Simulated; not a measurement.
## Stack of 1T-MgBr2 under alpha-Al2Se3 ferroelectric layer, shifted by two thirds of the diagonal in a perpendicular field

Aim: how the stack of 1T-MgBr2 under alpha-Al2Se3 ferroelectric layer, shifted by two thirds of the diagonal screens a field along its normal, and what the field does to its bands. A positive field points along +c.

Method: plane-wave DFT, PBE-D3(BJ), built-in PAW.

**1. Set-up**

The cell holds 8 atoms: 2 Br, 1 Mg, 3 Se and 2 Al. Its edges and angles: a = 3.835 Å, b = 3.835 Å, c = 55.438 Å, α = 90.0°, β = 90.0°, γ = 120.0°. Regions: layer 1: 1T-MgBr2, 3 atoms (2 Br and 1 Mg); layer 2: alpha-Al2Se3 ferroelectric layer, 5 atoms (3 Se and 2 Al). Vacuum lies along c.

**2. Relaxing the slab**

The starting cell is a guess, so the in-plane lattice and the atoms are relaxed first, with the slab cut off from its images along the normal.

Input file input.yaml:

```yaml
crystal:
  lattice:
    - [3.835, 0.0, 0.0]
    - [-1.9175, 3.3212074235, 0.0]
    - [0.0, 0.0, 55.4383308232]
  atoms:
    - { symbol: Br, position: [0.6666666667, 0.3333333333, 0.3896221203] }
    - { symbol: Mg, position: [0.0, 0.0, 0.4119551553] }
    - { symbol: Br, position: [0.3333333333, 0.6666666667, 0.4342881902] }
    - { symbol: Se, position: [0.6666666667, 0.3333333333, 0.4911080828] }
    - { symbol: Al, position: [0.0, 0.0, 0.5140161837] }
    - { symbol: Se, position: [0.0, 0.0, 0.557487911] }
    - { symbol: Al, position: [0.3333333333, 0.6666666667, 0.5878303033] }
    - { symbol: Se, position: [0.6666666667, 0.3333333333, 0.6103778797] }
  periodic: [true, true, false]
kpoints:
  mp_grid: { grid: [12, 12, 1] }
hamiltonian:
  xc: pbe
  dispersion: d3bj
scf:
  occupations: { method: fermi_dirac, width: 0.05 }
  convergence: { dr2_threshold: 1.0e-09 }
relax:
  f_tol: 0.004
  max_steps: 90
  cell: {}
output:
  write_potential: true
  write_density: true
  volumetric_format: npy
```

The run is started by

```bash
dft run input.yaml --threads 4 --pin off --max-ram 6144MiB --backend cpu --events-out ev --progress --plain --runs-dir out
```

Numbers of over 12 decimals in the logs are rounded to 6 here.

Output:

```text
Warning: relax.cell: scf.convergence.dr2_threshold = 1e-9 eV is looser than the 1.61765391762e-10 eV advised for a relaxation that steers and ends on the stress (1e-10 eV for each atom of the cell: 8, times the square of relax.cell.stress_2d_tol = 0.05 N/m over 22.2 Å (the atoms' height at the walk's start and 5 Å past either face), 2.248e-2 GPa, over a crystal's default 0.05). What an SCF threshold leaves in a stress goes as its square root, and in the free energy as the threshold itself, and one threshold admits the most on a small cell: [figures from the program's tests cut] Set scf.convergence.dr2_threshold to 1.61765391762e-10 eV or tighter. [rest of the remark cut]
Engine: dft, x86_64-unknown-linux-gnu
Pseudopotentials: kind: paw
Pseudopotential: Br, paw, valence charge 7, recommended cutoff 420 eV (normal), Br.paw
Pseudopotential: Mg, paw, valence charge 10, recommended cutoff 420 eV (normal), Mg.paw
Pseudopotential: Se, paw, valence charge 16, recommended cutoff 420 eV (normal), Se.paw
Pseudopotential: Al, paw, valence charge 3, recommended cutoff 420 eV (normal), Al.paw
Functional definition: PBE
  parameter kappa = 0.804
  parameter beta = 0.066725
  exchange = pbe_x(kappa = kappa, mu = beta*pi^2/3)
  correlation = pbe_c(beta = beta)
Crystal: 8 atoms, lattice volume = 706.109 Å³
Basis set: ecut = 420 eV, 13781 PW (Γ), exchange–correlation on 54×54×750 points (8 copies of the dense FFT grid, shifted against one another)
Bands: 47, of which v1, the nominal top of the filled ones, is band 39 counted from 1 (38 counted from 0)
Symmetry: 6 space group operations
Space group: P3m1 (ITA 156), of the structure as read, at distance tolerance 8.9e-5 Å
k-points: 19 of 144 (time reversal used)
Non-local potential: Br, projectors of the file, l = 0: 2, l = 1: 2, l = 2: 2
Non-local potential: Mg, projectors of the file, l = 0: 3, l = 1: 2, l = 2: 1
Non-local potential: Se, projectors of the file, l = 0: 2, l = 1: 2, l = 2: 3, l = 3: 1
Non-local potential: Al, projectors of the file, l = 0: 2, l = 1: 2, l = 2: 1
PAW form: soft (Blöchl's): semilocal exchange-correlation on the pseudo side does not see the compensation charge
PAW one-centre angular grid: Br, 110 points (default); XC on 64 Gauss nodes
PAW one-centre angular grid: Mg, 110 points (default); XC on 64 Gauss nodes
PAW one-centre angular grid: Se, 590 points (default); XC on 64 Gauss nodes
PAW one-centre angular grid: Al, 110 points (default); XC on 64 Gauss nodes
Initial density: superposition of atomic densities (neutral atoms: chi_scale 0, normalization atom), corrected by the library's trained network
Initial wavefunctions: pseudopotential atomic-orbital guess
Functional: x = pbe(κ = 0.804, μ = 0.219515), c = pbe(β = 0.066725)
SCF iter   1: F=—  HF=-24982.339845 eV  |F-HF|=—  |Δ(HF+E_count)|=         —  Δρ=1.20e-3  dr2=3.36e-1  ethr=1.77e-3  ⟨swp⟩=16.3  Hψ=5652  notcnv=0  defer=14
preconditioner: auto → Resta (q_TF=auto, 1.890 Å⁻¹)  ε∞=1.8  [insulator: Δε(μ)=1.791 eV  Ē_g=9.960 eV  σ=0.050 eV  W_gap=1.00  n_scr=32 (ndim 8)  ℏωp=8.8 eV  f_vac=0.714  D(μ)=0.00/eV (n_scr^D=0)  ε∞_Penn≈1.8  vacuum switching on, ρ_ref=7.2e-3 e/Å³]
SCF iter   2: F=—  HF=-24982.418531 eV  |F-HF|=—  |Δ(HF+E_count)|=   7.87e-2  Δρ=3.02e-3  dr2=1.29e0  ethr=4.31e-4  ⟨swp⟩=4.6  Hψ=1544  notcnv=0  defer=49  recentre
SCF iter   3: F=—  HF=-24982.307521 eV  |F-HF|=—  |Δ(HF+E_count)|=   1.11e-1  Δρ=4.08e-4  dr2=1.00e-2  ethr=4.31e-4  ⟨swp⟩=3.9  Hψ=1338  notcnv=0  defer=38
SCF iter   4: F=—  HF=-24982.307162 eV  |F-HF|=—  |Δ(HF+E_count)|=   3.59e-4  Δρ=1.88e-4  dr2=5.34e-4  ethr=1.28e-5  ⟨swp⟩=2.8  Hψ=1546  notcnv=0  defer=41
SCF iter   5: F=—  HF=-24982.307364 eV  |F-HF|=—  |Δ(HF+E_count)|=   2.03e-4  Δρ=1.11e-4  dr2=2.01e-4  ethr=6.84e-7  ⟨swp⟩=3.2  Hψ=1656  notcnv=0  defer=41
SCF iter   6: F=—  HF=-24982.307382 eV  |F-HF|=—  |Δ(HF+E_count)|=   1.82e-5  Δρ=4.29e-5  dr2=3.58e-5  ethr=2.58e-7  ⟨swp⟩=2.6  Hψ=1361  notcnv=0  defer=41
SCF iter   7: F=—  HF=-24982.307336 eV  |F-HF|=—  |Δ(HF+E_count)|=   4.61e-5  Δρ=1.36e-5  dr2=6.33e-6  ethr=4.58e-8  ⟨swp⟩=2.8  Hψ=1407  notcnv=0  defer=41
SCF iter   8: F=—  HF=-24982.307313 eV  |F-HF|=—  |Δ(HF+E_count)|=   2.34e-5  Δρ=4.77e-6  dr2=8.36e-7  ethr=8.11e-9  ⟨swp⟩=2.9  Hψ=1655  notcnv=0  defer=41
SCF iter   9: F=—  HF=-24982.307313 eV  |F-HF|=—  |Δ(HF+E_count)|=   7.19e-9  Δρ=1.61e-6  dr2=6.44e-8  ethr=1.07e-9  ⟨swp⟩=2.8  Hψ=1266  notcnv=0  defer=41
SCF iter  10: F=—  HF=-24982.307313 eV  |F-HF|=—  |Δ(HF+E_count)|=   2.83e-8  Δρ=7.11e-7  dr2=7.33e-9  ethr=8.26e-11  ⟨swp⟩=3.3  Hψ=1861  notcnv=0  defer=41
SCF iter  11: F=—  HF=-24982.307313 eV  |F-HF|=—  |Δ(HF+E_count)|=   8.60e-9  Δρ=2.41e-7  dr2=2.75e-9  ethr=9.40e-12  ⟨swp⟩=3.0  Hψ=1513  notcnv=0  defer=41
SCF iter  12: F=-24982.307313 eV  HF=-24982.307313 eV  |F-HF|=5.46e-11  |Δ(HF+E_count)|=   1.09e-9  Δρ=1.17e-7  dr2=4.37e-10  ethr=1.28e-12  ⟨swp⟩=8.9  Hψ=5847  notcnv=0
SCF 1 converged in 12 iterations: F = -24982.307313 eV  dr2 = 4.37e-10
  greatest PAW one-centre occupation: 1.000 electrons in one spin orbital (limit 2), on the Mg atom at site 1 (counted from 0), in its partial waves of l = 0
relax step   1: F+E_penalty+E_count = -24982.30731297 eV  Δ(F+E_penalty+E_count) = +0.000e0 eV  max|allowed force component| = 2.013e0 eV/Å  Δτ_max = 0.0000 Å  P = -0.505 N/m  Ω = 706.109 Å³  fix = [c, alpha, beta]  reactions: c -0.000 N/m  (12 SCF iters, accepted)
Crystal: 8 atoms, lattice volume = 701.717 Å³
Basis set: ecut = 420 eV, 13709 PW (Γ), exchange–correlation on 54×54×750 points (8 copies of the dense FFT grid, shifted against one another)
Initial density: handed on by an earlier stage of this run
Initial wavefunctions: those handed on with the density
iter 1 solved again at ethr=1.48e-4 eV; its pass at ethr=3.10e-3 eV (dr2=1.15e-1 eV) is discarded
SCF iter   1: F=—  HF=-24982.975142 eV  |F-HF|=—  |Δ(HF+E_count)|=         —  Δρ=2.73e-3  dr2=1.19e-1  ethr=1.48e-4  ⟨swp⟩=3.1  Hψ=5722  notcnv=0
preconditioner: auto → Resta (q_TF=auto, 1.892 Å⁻¹)  ε∞=1.8  [insulator: Δε(μ)=1.748 eV  Ē_g=10.007 eV  σ=0.050 eV  W_gap=1.00  n_scr=32 (ndim 8)  ℏωp=8.9 eV  f_vac=0.711  D(μ)=0.00/eV (n_scr^D=0)  ε∞_Penn≈1.8  vacuum switching on, ρ_ref=7.3e-3 e/Å³]
SCF iter   2: F=—  HF=-24982.960668 eV  |F-HF|=—  |Δ(HF+E_count)|=   1.45e-2  Δρ=1.48e-3  dr2=9.33e-2  ethr=1.48e-4  ⟨swp⟩=5.1  Hψ=1882  notcnv=0  defer=16
SCF iter   3: F=—  HF=-24982.956585 eV  |F-HF|=—  |Δ(HF+E_count)|=   4.08e-3  Δρ=1.02e-3  dr2=6.10e-2  ethr=1.20e-4  ⟨swp⟩=3.6  Hψ=1446  notcnv=0  defer=46
[...]
relax step   4: F+E_penalty+E_count = -24983.09025764 eV  Δ(F+E_penalty+E_count) = -1.408e-2 eV  max|allowed force component| = 1.832e-1 eV/Å  Δτ_max = 0.0672 Å  P = +0.057 N/m  Ω = 676.806 Å³  energy of the carried Pulay correction = +8.496e-4 eV  fix = [c, alpha, beta]  reactions: c +0.000 N/m  (10 SCF iters, accepted)
[...]
relax step   5: F+E_penalty+E_count = -24983.09461267 eV  Δ(F+E_penalty+E_count) = -4.355e-3 eV  max|allowed force component| = 4.609e-2 eV/Å  Δτ_max = 0.0450 Å  P = -0.164 N/m  Ω = 680.536 Å³  energy of the carried Pulay correction = +7.395e-4 eV  fix = [c, alpha, beta]  reactions: c -0.000 N/m  (10 SCF iters, accepted)
[...]
relax step   6: F+E_penalty+E_count = -24983.09233713 eV  Δ(F+E_penalty+E_count) = +2.276e-3 eV  max|allowed force component| = 2.059e-1 eV/Å  Δτ_max = 0.0214 Å  P = +0.192 N/m  Ω = 679.192 Å³  energy of the carried Pulay correction = +7.791e-4 eV  fix = [c, alpha, beta]  (9 SCF iters, rejected (line search))
[...]
relax step   7: F+E_penalty+E_count = -24983.09499012 eV  Δ(F+E_penalty+E_count) = -3.774e-4 eV  max|allowed force component| = 8.290e-3 eV/Å  Δτ_max = 0.0107 Å  P = -0.028 N/m  Ω = 679.973 Å³  energy of the carried Pulay correction = +7.561e-4 eV  fix = [c, alpha, beta]  reactions: c -0.000 N/m  (9 SCF iters, accepted)
[...]
relax step   8: F+E_penalty+E_count = -24983.09502051 eV  Δ(F+E_penalty+E_count) = -3.039e-5 eV  max|allowed force component| = 4.054e-3 eV/Å  Δτ_max = 0.0097 Å  P = -0.004 N/m  Ω = 679.938 Å³  energy of the carried Pulay correction = +7.571e-4 eV  fix = [c, alpha, beta]  reactions: c -0.000 N/m  (8 SCF iters, accepted)
[...]
relax step   9: F+E_penalty+E_count = -24983.09502380 eV  Δ(F+E_penalty+E_count) = -3.295e-6 eV  max|allowed force component| = 9.856e-4 eV/Å  Δτ_max = 0.0015 Å  P = +0.001 N/m  Ω = 679.885 Å³  energy of the carried Pulay correction = +7.586e-4 eV  fix = [c, alpha, beta]  reactions: c +0.000 N/m  (6 SCF iters, accepted)
Initial wavefunctions: pseudopotential atomic-orbital guess (no wavefunctions were taken with the density)
iter 1 solved again at ethr=9.82e-7 eV; its pass at ethr=3.10e-3 eV (dr2=7.66e-4 eV) is discarded
SCF iter   1: F=—  HF=-24983.094254 eV  |F-HF|=—  |Δ(HF+E_count)|=         —  Δρ=1.07e-5  dr2=1.48e-7  ethr=9.82e-7  ⟨swp⟩=4.8  Hψ=9277  notcnv=0
eigensolver tolerance schedule: the retry pair's looser diagonalisation over-reported the residual by 5175.15 of it (diagonalisation noise at an unbounded share of the residual, at the tolerance the schedule requests for it); recorded, not acted on — ethr = c·dr2/N_el stays at c = 1.0e-1
preconditioner: auto → Resta (q_TF=auto, 1.902 Å⁻¹)  ε∞=1.8  [insulator: Δε(μ)=1.629 eV  Ē_g=10.099 eV  σ=0.050 eV  W_gap=1.00  n_scr=32 (ndim 8)  ℏωp=9.0 eV  f_vac=0.708  D(μ)=0.00/eV (n_scr^D=0)  ε∞_Penn≈1.8  vacuum switching on, ρ_ref=7.4e-3 e/Å³]
SCF iter   2: F=—  HF=-24983.094316 eV  |F-HF|=—  |Δ(HF+E_count)|=   6.18e-5  Δρ=5.82e-6  dr2=1.87e-7  ethr=1.90e-10  ⟨swp⟩=5.5  Hψ=3167  notcnv=0
SCF iter   3: F=—  HF=-24983.094316 eV  |F-HF|=—  |Δ(HF+E_count)|=   2.05e-7  Δρ=3.33e-6  dr2=4.68e-7  ethr=1.90e-10  ⟨swp⟩=2.8  Hψ=1384  notcnv=0
SCF iter   4: F=—  HF=-24983.094316 eV  |F-HF|=—  |Δ(HF+E_count)|=   6.25e-9  Δρ=1.57e-6  dr2=1.08e-8  ethr=1.90e-10  ⟨swp⟩=2.6  Hψ=1190  notcnv=0
SCF iter   5: F=-24983.094316 eV  HF=-24983.094316 eV  |F-HF|=2.48e-9  |Δ(HF+E_count)|=   1.40e-8  Δρ=5.74e-7  dr2=8.10e-10  ethr=1.28e-12  ⟨swp⟩=15.2  Hψ=7606  notcnv=0
SCF 10 converged in 5 iterations: F = -24983.094316 eV  dr2 = 8.10e-10
relax step  10: F+E_penalty+E_count = -24983.09431623 eV  Δ(F+E_penalty+E_count) = +7.076e-4 eV  max|allowed force component| = 9.956e-4 eV/Å  Δτ_max = 0.0000 Å  P = -0.003 N/m  Ω = 679.885 Å³  fix = [c, alpha, beta]  reactions: c -0.000 N/m  stress off target by 2.55e-3 N/m on what of the cell is left free  SCF on the basis re-selected at this cell (its energy is not comparable with the rows above)  (5 SCF iters)
basis re-selected at this cell: Δ(F+E_penalty+E_count) = +7.076e-4 eV, ΔP = -0.004 N/m vs the last step (what re-selecting the basis moved, of the pressure what is left beyond the Pulay correction that the steps carried, after the strain that the cell walked since its last selection, with what the two solves' SCF thresholds leave and, on support functions, any second-order correction that the steps lacked; it is no m [...]
SCF converged after 5 iterations
Free energy (F): -24983.094316 eV
Harris-Foulkes:  -24983.094316 eV  (|F-HF|=2.48e-9)
Internal energy: -24983.094316 eV  (E = F + TS)
E sigma→0 (E₀):  -24983.094316 eV
Entropy (-TS):   -0.000000 eV (-0.000 meV/atom)
Fermi energy:    -4.713202 eV
--- Per-component energies (eV) ---
  E_band       = -2497.139978
  E_kinetic    = 749.082479
  E_local      = -409992.572591  (includes V_loc(G=0)·N_el)
  E_nonlocal   = -1532.581724
  E_hartree    = 204139.809854
  E_xc         = -952.684866
  E_vxc        = -600.446210  (∫ρ·V_xc dr)
  E_paw        = -11453.369817  (= ΣΔE_a)
  E_vpaw       = 599.759054  (= ΣTr[D̂ρ^β])
  E_aug_tail   = -0.001800  (compensation charges beyond the density's cutoff)
  E_ewald      = 194061.363417
  E_disp       = -2.139268  (pairwise vdW)
  E_smearing   = -0.000000  (= −TS)
  E_closure    = -0.000000  (closes the sum)
  Σ components = -24983.094316   (vs F -24983.094316, Δ=0.00e0)
--- Forces (eV/Å), atoms counted from 1 ---
  atom   1  Br     0.00000000    -0.00000000    -0.00041241
  atom   2  Mg    -0.00000000     0.00000000     0.00062919
  atom   3  Br    -0.00000000     0.00000000    -0.00016388
  atom   4  Se     0.00000000    -0.00000000    -0.00022790
  atom   5  Al    -0.00000000     0.00000000    -0.00043473
  atom   6  Se     0.00000000    -0.00000000     0.00099467
  atom   7  Al     0.00000000    -0.00000000    -0.00056268
  atom   8  Se    -0.00000000     0.00000000     0.00017054
  max |Σ_I F_I| component: 7.21e-6 eV/Å
--- 2D stress c σ (N/m, compression-positive) ---
       -0.002547      -0.000000      -0.000000
        0.000000      -0.002547      -0.000000
       -0.000000      -0.000000      -0.000000
  P = ½ c Tr σ = -0.0025 N/m
--- Band table (eV; the first three rows and the last of 19) ---
  k-point 0: bands = [... 35 lower, -6.0310, -6.0310, -5.6065, -5.6065, -3.7787, -3.0157, -2.4306, -2.0018, ... 4 higher]
  k-point 1: bands = [... 35 lower, -6.3603, -6.2286, -5.9303, -5.5550, -3.3606, -2.7422, -2.0791, -1.7062, ... 4 higher]
  k-point 2: bands = [... 35 lower, -6.7323, -6.5975, -6.3081, -5.5691, -2.8554, -2.2671, -2.0239, -1.5497, ... 4 higher]
  k-point 18: bands = [... 35 lower, -8.3058, -8.1409, -7.4898, -5.9185, -3.3509, -2.4417, -1.6910, -0.8578, ... 4 higher]
  the weakly bound empty levels are not read free of the cell's end (no_gap_told)
--- Relaxed structure (9 steps of the walk, 8 accepted, 1 SCFs on fresh bases) ---
  F+E_penalty+E_count = -24983.09431623 eV   max|allowed force component| = 9.956e-4 eV/Å   (the final SCF, on the basis selected at the relaxed cell)
  cell:  # Å, volume = 679.8852 Å³
    - [3.763114, -2.660305707782611e-18, 0]
    - [-1.881557, 3.258953, 0]
    - [0, 0, 55.4383308232]
  atoms:
    - { symbol: Br, position: [0.666667, 0.333333, 0.382107] }
    - { symbol: Mg, position: [-2.595682688251785e-17, -1.8503717076816564e-17, 0.409833] }
    - { symbol: Br, position: [0.333333, 0.666667, 0.437473] }
    - { symbol: Se, position: [0.666667, 0.333333, 0.496432] }
    - { symbol: Al, position: [-1.8094743787101418e-17, -1.850371707681668e-17, 0.516793] }
    - { symbol: Se, position: [-2.09330931486471e-17, -1.850371707681668e-17, 0.558496] }
    - { symbol: Al, position: [0.333333, 0.666667, 0.586739] }
    - { symbol: Se, position: [0.666667, 0.333333, 0.608812] }
```

Wall time 7.3 min (4 threads of Intel Xeon at 2.50GHz (Skylake/Cascade Lake), shared host); peak memory 1.4 GiB.

The steps of the relaxation:

```csv
step,energy less that of the first step (eV),largest force component (eV/Å),volume (Å³)
1,0.0000,2.0125,706.11
2,-0.6429,0.5063,701.72
3,-0.7689,0.4685,688.53
4,-0.7829,0.1832,676.81
5,-0.7873,0.0461,680.54
6,-0.7850,0.2059,679.19
7,-0.7877,0.0083,679.97
8,-0.7877,0.0041,679.94
9,-0.7877,0.0010,679.89
10*,-0.7870,0.0010,679.89
```

Relaxation steps marked * repeat the geometry before them on a plane-wave basis chosen anew for their cell, so energy and pressure can jump there. Relaxation step 6 was tried and not accepted.

Forces are held to the 6 operations that the run works with; a distortion that breaks them can't arise in this run.

```csv
cell as run,before,after,change
a (Å),3.835,3.763,-1.9 %
b (Å),3.835,3.763,-1.9 %
```

The atoms that moved most (Å, along periodic axes as changes of fractional coordinates times the final cell, across vacuum about the mean position):

```csv
atom,dx,dy,dz,length
Br1,0.000,0.000,-0.417,0.417
Se4,0.000,0.000,0.295,0.295
Br3,0.000,0.000,0.177,0.177
Al5,0.000,0.000,0.154,0.154
Mg2,0.000,0.000,-0.118,0.118
Se8,0.000,0.000,-0.087,0.087
Al7,0.000,0.000,-0.060,0.060
Se6,0.000,0.000,0.056,0.056
```

The lattice constant a goes from 3.835 to 3.763 Å.

(Part 1 of 2 ends here.)

[Logs are printed without paths, hosts, clocks, repeated set-up lines and the standing remarks that a program may print on its own settings, such as how far it seeks lower states.]

[Hosts, paths, dates, database ids (printed as entryN), source tags and the programs' standing remarks are cut or masked in the printed files.]

[Maps of the electrostatic potential energy from the program leave out the sawtooth potential of an applied field or a dipole correction, so their vacuum need not be flat; planar profiles and work functions include it.]
